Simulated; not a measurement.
# Photoemission of C(111) with OH on 50 % of the top atoms and H on the rest, part 2 of 2

Wanted: the XPS lines and the band structure of C(111) with OH on 50 % of the top atoms and H on the rest.

DFT, PBE, plane-wave PAW, default files, scalar-relativistic.

So far, gap on the k-mesh (eV): step 2 (relaxing the atoms) 2.84.

**3. Bands by layer (continued)**

Maxima picked by a test of local sharpness, so broad peaks and shoulders can be missing; peaks within 0.45 eV of a curve's cut are left out. Valence peaks, by row:

```
photon energy (eV)  binding energy (eV)  height (% of the maximum within 13 eV)  main shell  its share (%)
              21.2                10.27                                   32.79        C 2p          60.84
              21.2                4.625                                   92.59        C 2p          63.77
              21.2                2.925                                   81.49        C 2p          57.64
              21.2                1.925                                     100        O 2p          56.75
              40.8                21.22                                   9.781        O 2s          61.85
              40.8                10.27                                   22.64        O 2p          61.69
              40.8                8.475                                   38.55        O 2p          71.14
              40.8                4.575                                   59.36        O 2p          68.65
              40.8                1.925                                     100        O 2p          88.26
              1487                21.12                                   202.4        O 2s          88.08
              1487                15.52                                   119.5        C 2s          79.99
              1487                14.67                                   120.5        C 2s          82.34
              1487                10.92                                     100        C 2s          77.97
              1487                8.375                                   78.68        C 2s          60.12
              1487                7.425                                   78.05        C 2s          53.92
              1487                5.925                                   84.12        C 2s          39.45
              1487                4.775                                   80.77        C 2s          35.43
              1487                1.975                                   66.91        O 2p          65.57
              5415                21.12                                     198        O 2s          87.77
              5415                15.52                                   126.7        C 2s          83.19
              5415                14.67                                   127.9        C 2s           85.6
              5415                10.97                                     100        C 2s          85.86
              5415                8.375                                   68.67        C 2s          75.95
              5415                7.625                                   68.44        C 2s          70.64
              5415                6.025                                   67.49        C 2s           55.2
              5415                4.875                                    59.8        C 2s          53.49
              5415                1.975                                   29.52        O 2p          40.46
              8048                21.12                                   195.4        O 2s          87.65
              8048                15.52                                   127.6        C 2s          83.75
              8048                14.67                                   128.8        C 2s          86.14
              8048                10.97                                     100        C 2s          86.98
              8048                8.375                                   67.37        C 2s          78.45
              8048                7.625                                   67.14        C 2s          72.98
              8048                6.025                                   65.19        C 2s          57.92
              8048                4.875                                   56.99        C 2s          56.82
```

The planar mean, electrostatic potential oscillates, so the rows of the table below give means over windows of 1 Å about each position, cut where the curve ends. Its maxima inside the range that stand out by 2 % of the span (Å: eV): 7.3: -0.142, 9.4: -1.06, 11.5: -1.15, 13.4: -0.519. Its minima: 7.0: -1.37, 8.4: -20.0, 10.5: -20.1, 12.5: -20.2, 14.0: -3.63.

From the valence-band maximum. Table of planar mean, electrostatic potential by z; means over each step:

| z (Å) | planar mean, electrostatic potential (eV) |
| --- | --- |
| 0 | 4.03 |
| 1 | 3.72 |
| 2 | 3.64 |
| 3 | 3.64 |
| 4 | 3.64 |
| 5 | 3.62 |
| 6 | 3.23 |
| 7 | -0.158 |
| 8 | -13.0 |
| 9 | -8.58 |
| 10 | -12.3 |
| 11 | -9.74 |
| 12 | -11.3 |
| 13 | -10.6 |
| 14 | -2.72 |
| 15 | 2.51 |
| 16 | 4.62 |
| 17 | 4.67 |
| 18 | 4.67 |
| 19 | 4.67 |
| 20 | 4.66 |
| 21 | 4.43 |

The intensity has structure finer than the step of the table below, so its rows give means over 1 eV, whole bins alone (the curve runs from -23.9 to 1.40 eV). Peaks (eV: height): O K -2.1: 99.9; O K, E along x -8.8: 49.7, -4.3: 73.7; O K, E along y -2.1: 251; O K, E along z -8.4: 55.1, -5.2: 59.0; C K -4.6: 100.0.

Shapes are the site's partial DOS without matrix elements, which overweights lines from ligand s bands. Table of intensity by emission energy less the core level's binding energy, zero at the valence-band maximum; means over each step; 7 of 8 lines; values in % of the unpolarised maximum:

```csv
emission energy less the core level's binding energy (eV),O K,"O K, E along x","O K, E along y","O K, E along z",C K,"C K, E along x","C K, E along y"
-23,0.837,1.07,0.120,1.32,1.37,1.08,1.13
-22,1.55,2.06,0.144,2.46,2.33,1.75,1.75
-21,1.82,2.55,0.168,2.74,3.27,2.69,2.44
-20,1.30,1.81,0.189,1.90,4.39,4.03,3.88
-19,0.932,1.18,0.226,1.39,6.40,6.27,6.33
-18,0.984,1.11,0.289,1.56,9.10,9.21,9.34
-17,1.28,1.30,0.375,2.16,11.8,12.4,12.4
-16,1.86,1.77,0.496,3.30,14.8,15.8,15.8
-15,2.61,2.52,0.639,4.67,17.0,18.6,18.5
-14,3.55,3.62,0.770,6.26,17.6,19.8,19.6
-13,5.22,5.87,0.941,8.86,19.1,22.0,21.5
-12,8.74,10.7,1.42,14.1,26.6,29.0,28.5
-11,15.1,19.1,2.21,23.9,36.5,35.0,34.7
-10,20.9,31.1,2.91,28.7,34.6,33.2,33.0
-9,31.8,47.1,4.90,43.4,38.0,36.6,37.6
-8,33.3,39.8,9.95,50.1,57.1,52.7,54.0
-7,33.6,41.3,15.2,44.2,67.6,64.0,65.3
-6,44.5,54.7,23.9,54.7,84.0,82.6,82.1
-5,52.9,67.0,34.5,57.2,95.8,92.4,92.1
-4,57.8,69.5,69.6,34.3,92.3,89.8,92.4
-3,70.1,51.4,141,17.8,80.6,83.7,79.1
-2,89.4,31.9,222,14.1,62.2,61.9,61.5
-1,25.6,12.0,58.9,6.00,31.2,35.1,36.3
0,4.40,3.35,8.29,1.56,9.30,12.1,12.1
```

Sums over each group's atoms; left-over states aren't shared out by site. Site centres, by row:

```csv
group,element,shell,occupied states,centre of occupied part (eV),centre up to the window's top (eV)
adsorbate,O,2s,3.234,-18.55,-15.92
adsorbate,O,2p,9.812,-5.448,-4.861
adsorbate,H,1s,2.85,-9.786,-4.26
layer 1,C,2s,3.829,-13.54,-10.23
layer 1,C,2p,12,-7.376,-5.068
layer 2,C,2s,3.787,-13.22,-10.69
layer 2,C,2p,12.15,-7.072,-5.454
layer 3,C,2s,3.793,-13.23,-10.14
layer 3,C,2p,12.15,-7.107,-5.295
middle,C,2s,3.79,-13.24,-10.21
middle,C,2p,12.16,-7.109,-5.368
other layers,C,2s,7.7,-13.13,-9.663
other layers,C,2p,24.67,-6.809,-4.97
other layers,H,1s,3.413,-7.209,-2.494
```

Shapes are the site's partial DOS without matrix elements, which overweights lines from ligand s bands. Emission peaks, by row:

```
          line  energy (eV)  height (%)
           O K       -8.525       36.29
           O K       -2.075         100
O K, E along x       -8.825       49.74
O K, E along x       -4.325        73.7
O K, E along y       -2.075       251.6
O K, E along z       -8.425        55.1
O K, E along z       -5.175          59
           C K       -10.67       38.07
           C K       -4.625         100
C K, E along x       -10.92       35.61
C K, E along x       -4.725       94.61
C K, E along y       -10.87       35.26
C K, E along y       -4.475       94.96
C K, E along z       -10.62       43.83
C K, E along z       -4.575       110.8
```

Broadened DOS, unweighted empty DOS against E, zero at the valence-band maximum; read off at these points:

E (eV), broadened DOS, unweighted empty DOS (states/eV/cell) and a bar:
```
    -0.95        0.0 
    -0.75        0.0 
    -0.55        0.0 
    -0.25        0.0 
    -0.05        0.0 
     0.15        0.0 
     0.35        0.0 
     0.65        0.0 
     0.85        0.0 
     1.05        0.0 
     1.25        0.0 
     1.45        0.0 
     1.75        0.0 
     1.95        0.0 
     2.15        0.0 
     2.35        0.0 
     2.55        0.1 
     2.85        0.6 #
     3.05        1.0 ##
     3.25        1.2 ###
     3.45        1.3 ###
     3.75        1.6 ####
     3.95        2.3 #####
     4.15        2.7 ######
     4.35        2.8 #######
     4.55        3.2 #######
     4.85        4.4 ##########
     5.05        4.7 ###########
     5.25        4.8 ###########
     5.45        5.9 ##############
     5.65        8.2 ###################
     5.95       10.2 ########################
     6.15       10.5 #########################
     6.35       10.2 ########################
     6.55       10.1 ########################
     6.85       11.7 ###########################
     7.05       12.6 ##############################
     7.25       12.8 ##############################
```

Recipe: projected DOS times atomic cross section and asymmetry factor (unpolarised light, 54.7° from the beam), occupied states only, Fermi edge at 300 K, a Lorentzian width of 0.2 eV growing by 0.08 eV per eV of binding energy, and a resolution of 0.2 eV. Each atom is damped by exp[−depth/(λ cos θ)], θ = 75° from the normal, λ from the universal curve. Curves are cut 10 eV under the photon energy, above any shell that the free atom's threshold puts out of reach, or at the lower edge of the window: 11.2 eV at 21.2 eV, 23.9 eV at 40.8 eV, 23.9 eV at 1486.7 eV, 23.9 eV at 5414.7 eV and 23.9 eV at 8047.8 eV. Matrix elements of the solid and inelastic losses aren't modelled, nor non-dipole terms, which matter above 3 keV.

How the area divides among the shells (%):

| shell | 21.2 eV | 40.8 eV | 1486.7 eV | 5414.7 eV | 8047.8 eV |
| --- | --- | --- | --- | --- | --- |
| O 2s | 0.0 | 5.2 | 38.8 | 40.0 | 39.9 |
| O 2p | 32.5 | 64.5 | 8.1 | 2.3 | 1.6 |
| H 1s | 5.5 | 3.4 | 0.2 | 0.1 | 0.1 |
| C 2s | 1.6 | 4.6 | 48.1 | 56.0 | 57.3 |
| C 2p | 60.5 | 22.3 | 4.8 | 1.6 | 1.1 |

Regions along c: top from 12.3 to 18.5 Å, middle from 9.2 to 12.3 Å, bottom from 3.0 to 9.2 Å. The top region's edge passes close to a layer, so the weights are only a guide.

States with weight above 0.08 nearest the zero at K of the zone, within the window kept, -6.5 to 7.0 eV (levels that the program groups as degenerate share a row):

| E (eV) | weight, total | weight, top | weight, middle | weight, bottom |
| --- | --- | --- | --- | --- |
| -5.84 | 0.23 | 0.12 | 0.06 | 0.06 |
| -5.55 | 0.63 | 0.25 | 0.21 | 0.16 |
| -5.20 | 0.63 | 0.11 | 0.30 | 0.23 |
| -4.95 | 0.84 | 0.07 | 0.26 | 0.52 |
| -4.90 | 0.46 | 0.05 | 0.21 | 0.19 |
| -4.66 | 0.76 | 0.25 | 0.35 | 0.16 |
| -4.18 | 0.24 | 0.14 | 0.06 | 0.03 |
| -2.37 | 0.38 | 0.34 | 0.04 | 0.00 |
| -1.74 | 0.20 | 0.18 | 0.02 | 0.00 |
| 5.90 | 0.34 | 0.21 | 0.11 | 0.02 |

States with weight above 0.08 nearest the zero at Γ of the zone, within the window kept, -6.5 to 7.0 eV (levels that the program groups as degenerate share a row):

```csv
E (eV),"weight, total","weight, top","weight, middle","weight, bottom"
-2.89,0.26,0.20,0.04,0.02
-2.61,0.25,0.21,0.04,0.00
-1.98,0.97,0.11,0.66,0.21
-1.96,0.95,0.10,0.64,0.22
-1.51,0.91,0.20,0.41,0.30
-1.01,0.96,0.31,0.19,0.46
-0.98,0.96,0.31,0.19,0.46
-0.01,0.98,0.20,0.47,0.31
0.00,0.98,0.22,0.47,0.30
2.84,1.00,0.01,0.05,0.85
```

States with weight above 0.08 nearest the zero at M of the zone, within the window kept, -6.5 to 7.0 eV (levels that the program groups as degenerate share a row):

| E (eV) | weight, total | weight, top | weight, middle | weight, bottom |
| --- | --- | --- | --- | --- |
| -5.46 | 0.87 | 0.19 | 0.49 | 0.19 |
| -5.39 | 0.34 | 0.12 | 0.11 | 0.10 |
| -4.97 | 0.41 | 0.15 | 0.08 | 0.18 |
| -4.55 | 0.49 | 0.18 | 0.11 | 0.20 |
| -4.24 | 0.51 | 0.17 | 0.10 | 0.24 |
| -3.52 | 0.55 | 0.08 | 0.24 | 0.23 |
| -3.17 | 0.51 | 0.08 | 0.23 | 0.20 |
| -3.07 | 0.45 | 0.12 | 0.21 | 0.12 |
| -2.96 | 0.50 | 0.10 | 0.25 | 0.15 |
| -1.85 | 0.50 | 0.41 | 0.09 | 0.01 |

The largest force component on a free atom is 0.018 eV/Å, so the atoms are at rest for these settings too.

**4. Core holes**

XPS shifts tell sites apart. Each chosen atom gets a core hole in a self-consistent pass of its own.

Contents of input.yaml:

```yaml
crystal:
  lattice:
    - [5.044499777, 0.0, 0.0]
    - [2.5222498885, 4.3686649563, 0.0]
    - [0.0, 0.0, 21.5136689229]
  atoms:
    - { symbol: H, position: [0.1695460215, 0.009906898, 0.6748940918] }
    - { symbol: H, position: [0.6695460215, 0.009906898, 0.6748940918] }
    - { symbol: O, position: [-0.00844508, -0.0043483089, 0.659443677] }
    - { symbol: O_h, position: [0.49155492, -0.0043483089, 0.659443677] }
    - { symbol: H, position: [0.0015923611, 0.4982337475, 0.6426036704] }
    - { symbol: H, position: [0.5015923611, 0.4982337475, 0.6426036704] }
    - { symbol: C_h, position: [6.69022e-05, -0.0002376919, 0.592436815] }
    - { symbol: C, position: [0.5000669022, -0.0002376919, 0.592436815] }
    - { symbol: C, position: [0.0007000739, 0.4987047084, 0.5916142129] }
    - { symbol: C_h, position: [0.5007000739, 0.4987047084, 0.5916142129] }
    - { symbol: C_h, position: [0.8331824445, 0.3337221945, 0.5686117871] }
    - { symbol: C, position: [0.3331824445, 0.3337221945, 0.5686117871] }
    - { symbol: C, position: [0.8340140598, 0.8319928563, 0.5689830947] }
    - { symbol: C, position: [0.3340140598, 0.8319928563, 0.5689830947] }
    - { symbol: C, position: [0.8337395416, 0.3325337402, 0.4966536452] }
    - { symbol: C, position: [0.3337395416, 0.3325337402, 0.4966536452] }
    - { symbol: C, position: [0.832942564, 0.8340311113, 0.4967684285] }
    - { symbol: C, position: [0.332942564, 0.8340311113, 0.4967684285] }
    - { symbol: C_h, position: [0.1666526881, 0.1666949194, 0.4726516449] }
    - { symbol: C, position: [0.6666526881, 0.1666949194, 0.4726516449] }
    - { symbol: C, position: [0.1666880098, 0.6665980413, 0.4728749718] }
    - { symbol: C, position: [0.6666880098, 0.6665980413, 0.4728749718] }
    - { symbol: C, position: [0.166666667, 0.166666667, 0.400901033] }
    - { symbol: C, position: [0.666666667, 0.166666667, 0.400901033] }
    - { symbol: C, position: [0.166666667, 0.666666667, 0.400901033] }
    - { symbol: C, position: [0.666666667, 0.666666667, 0.400901033] }
    - { symbol: C, position: [0.0, 0.0, 0.376969639] }
    - { symbol: C, position: [0.5, 0.0, 0.376969639] }
    - { symbol: C, position: [0.0, 0.5, 0.376969639] }
    - { symbol: C, position: [0.5, 0.5, 0.376969639] }
    - { symbol: H, position: [0.0, 0.0, 0.325374534] }
    - { symbol: H, position: [0.5, 0.0, 0.325374534] }
    - { symbol: H, position: [0.0, 0.5, 0.325374534] }
    - { symbol: H, position: [0.5, 0.5, 0.325374534] }
kpoints:
  mp_grid: { grid: [6, 6, 1] }
scf:
  occupations: { method: fermi_dirac, width: 0.02 }
  n_extra_bands: 24
hamiltonian:
  xc: pbe
  pseudopotentials: { kind: paw }
output:
  forces: true
  write_potential: true
  volumetric_format: []
  core_levels:
    shells: { O_h: "1s", C_h: "1s" }
    counted_from: conduction_bottom
    add_spin: false
efield:
  axis: 3
  dipole_correction: true
```

On the command line:

```bash
> dft run input.yaml --threads 4 --pin off --max-ram 11264MiB --backend cpu --events-out ev --progress --plain --runs-dir out
```

Run time: 5.6 min. Hardware: 4 threads of Arm Neoverse V1, shared host; peak memory 1.4 GiB; 22 min of CPU time.

Numbers from this step:

| Quantity | Value |
| --- | --- |
| symmetry operations | 1 |

Each level is the free energy with the hole less that without it. The electron stays in the lowest empty state, so these are excitation energies, not binding energies. The hole's nearest image is 5.0 Å away, and the holes carry no spin, so absolute levels are rough.

```
atom     region  shell  level (eV)  shift (eV)  j lines (eV)  doubts
  O4  adsorbate     1s      533.95           -             -       -
  C7    layer 1     1s      288.25       +0.88             -       -
 C10    layer 1     1s      287.11       -0.26             -       -
 C11    layer 2     1s      287.44       +0.07             -       -
 C19     middle     1s      287.37       +0.00             -       -
```

Shifts count from the last listed atom of each element. With the electron kept in the cell, its attraction to the hole differs by site and enters these shifts.

The C 1s lines of the listed atoms alone (other atoms of the cell aren't counted), as Gaussians 0.5 eV wide, no depth weighting. Intensity against C 1s level; read off at these points:

C 1s level (eV), intensity (%) and a bar:
```
   286.20          0 
   286.30          0 
   286.40          0 
   286.50          1 
   286.60          2 #
   286.70          7 ##
   286.80         16 #####
   286.90         31 #########
   287.00         50 ###############
   287.10         71 #####################
   287.20         89 ###########################
   287.30         99 ##############################
   287.34        100 ##############################
   287.40         97 #############################
   287.50         81 ########################
   287.60         57 #################
   287.70         34 ##########
   287.80         20 ######
   287.90         16 #####
   288.00         22 #######
   288.10         32 ##########
   288.20         40 ############
   288.24         41 ############
   288.30         40 ############
   288.40         32 ##########
   288.50         21 ######
   288.60         11 ###
   288.70          4 #
   288.80          1 
   288.90          0 
   289.00          0 
   289.10          0 
   289.20          0
```

**5. Outcome**

```
ionisation potential                                           : 4.67 eV (upper face; lower face 3.64 eV)
electron affinity (Kohn–Sham)                                  : 1.82 eV (slab's lowest empty level against the upper vacuum)
C core shifts among the listed atoms, from the last listed one : -0.26 to +0.88 eV
```

In words: The valence top of C(111) with OH on 50 % of the top atoms and H on the rest lies 4.67 eV (upper face; lower face 3.64 eV) below the vacuum and the lowest empty level 1.82 eV below the vacuum of the upper face. That empty level sits on the lower face (86 % of its weight), so it is a surface level and no edge of the bulk's conduction band; it lies 0.80 eV below the vacuum of that face. These regions are too coarse for a count of the upper face's surface states. The upper face's value lies 1.02 eV above that of the hydrogen-covered lower face; the difference is the dipole step of the groups. Core shifts: C -0.26 to +0.88 eV. Among the sites run, the most bound C 1s level is that of C7 (layer 1), bonded to 3 C and 1 O; the least bound, 1.14 eV shallower, that of C10 (layer 1), bonded to 3 C and 1 H. That is the order that electronegative neighbours give as a rule, though screening of the hole enters too. These are excitation energies with the electron kept in the cell, so its attraction to the hole, which differs by site, enters the order. At 21.2 eV the valence spectrum has its highest listed peaks within 10.8 eV at 1.9 eV (O 2p), 2.9 eV (C 2p), 4.6 eV (C 2p) and 10.3 eV (C 2p). At 1486.7 eV the valence spectrum has its highest listed peaks within 23.4 eV at 5.9 eV (mixed, C 2s leading), 10.9 eV (C 2s), 14.7 eV (C 2s), 15.5 eV (C 2s) and 21.1 eV (O 2s). The shell named is the one with most of the intensity, cross sections included, not always the one with most states there. In the main run, from 1486.7 eV towards hard X-rays the C 2s share grows by 9 points, as its cross section falls more slowly with photon energy than those of the shells it gains on. The slab's own atoms span 4.6 Å, so bulk bands appear as a few quantum-well levels, and states of the two faces can mix. The affinity uses the Kohn–Sham gap, which is too small, so the true affinity is lower and the true ionisation potential usually higher.

[Logs are printed without paths, hosts, clocks, repeated set-up lines and the standing remarks that a program may print on its own settings, such as how far it seeks lower states.]

[Hosts, paths, dates, database ids (printed as entryN), source tags and the programs' standing remarks are cut or masked in the printed files.]

[Maps of the electrostatic potential energy from the program leave out the sawtooth potential of an applied field or a dipole correction, so their vacuum need not be flat; work functions include it.]
